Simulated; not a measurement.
Computed results, one entry a study.

```
! title: Phonon-limited resistivity of MgTl in the Bh ordering
! method: DFT PBE, scalar-relativistic, plane waves, PAW (and 1 further level or step)
! program: unnamed code
! settings of one run: cutoff 420 eV, 9×9×6 k-mesh, Methfessel-Paxton occupations, smearing width 0.2 eV, 18×18×8 scattering mesh, 3×3×2 q-mesh
! cost: 9 runs, 9 min in all on 4 threads of Intel Xeon Platinum 8375C at 2.90GHz (Ice Lake), shared host (the runs of this entry)
! notes: The structure was built from a prototype and need not be the compound’s stable phase. The program’s warnings: eigensolver not converged. The resistivity is not converged: the component that moves most changes by 203 % between the two finest meshes at 300 K. No spin–orbit coupling, which matters for Tl. The structure is a hand-built model. In the run quoted no mode is imaginary at the wavevectors of the 3×3×2 mesh; wavevectors off that mesh are interpolated. Only scattering by harmonic phonons counts; impurities, grain boundaries and thermal expansion are left out. The structure was built by hand as an ordered model, and its stability against other phases was not tested.
! run: PBE, q 3×3×2, k 9×9×6, scattering 18×18×8
! coupling constant λ: 0.636
! log mean phonon energy ħω_log: 6.96 meV
! states at the Fermi level: 0.396 states/eV/spin/cell
! resistivity at 300 K: 10.7, 10.7, 9.72 μΩ cm (xx, yy, zz)
! Drude plasma energy: 7.73, 7.73, 7.91 eV (xx, yy, zz)
! resistivity times mean free path: 10.5, 10.5, 10.4 × 10⁻¹⁶ Ω m² (xx, yy, zz)
! change between its two finest scattering meshes: λ 2 %, resistivity at 300 K 203 %
! time of that run: 3.8 min
CELL_PARAMETERS angstrom
3.46570 0.00000 0.00000
-1.73285 3.00138 0.00000
0.00000 0.00000 4.99199
ATOMIC_POSITIONS crystal
Mg 0.33333 0.66667 0.25000
Tl 0.66667 0.33333 0.75000
```

[Logs are printed without paths, hosts, clocks, repeated set-up lines and the standing remarks that a program may print on its own settings, such as how far it seeks lower states.]

[Hosts, paths, dates, database ids (printed as entryN), source tags and the programs' standing remarks are cut or masked in the printed files.]
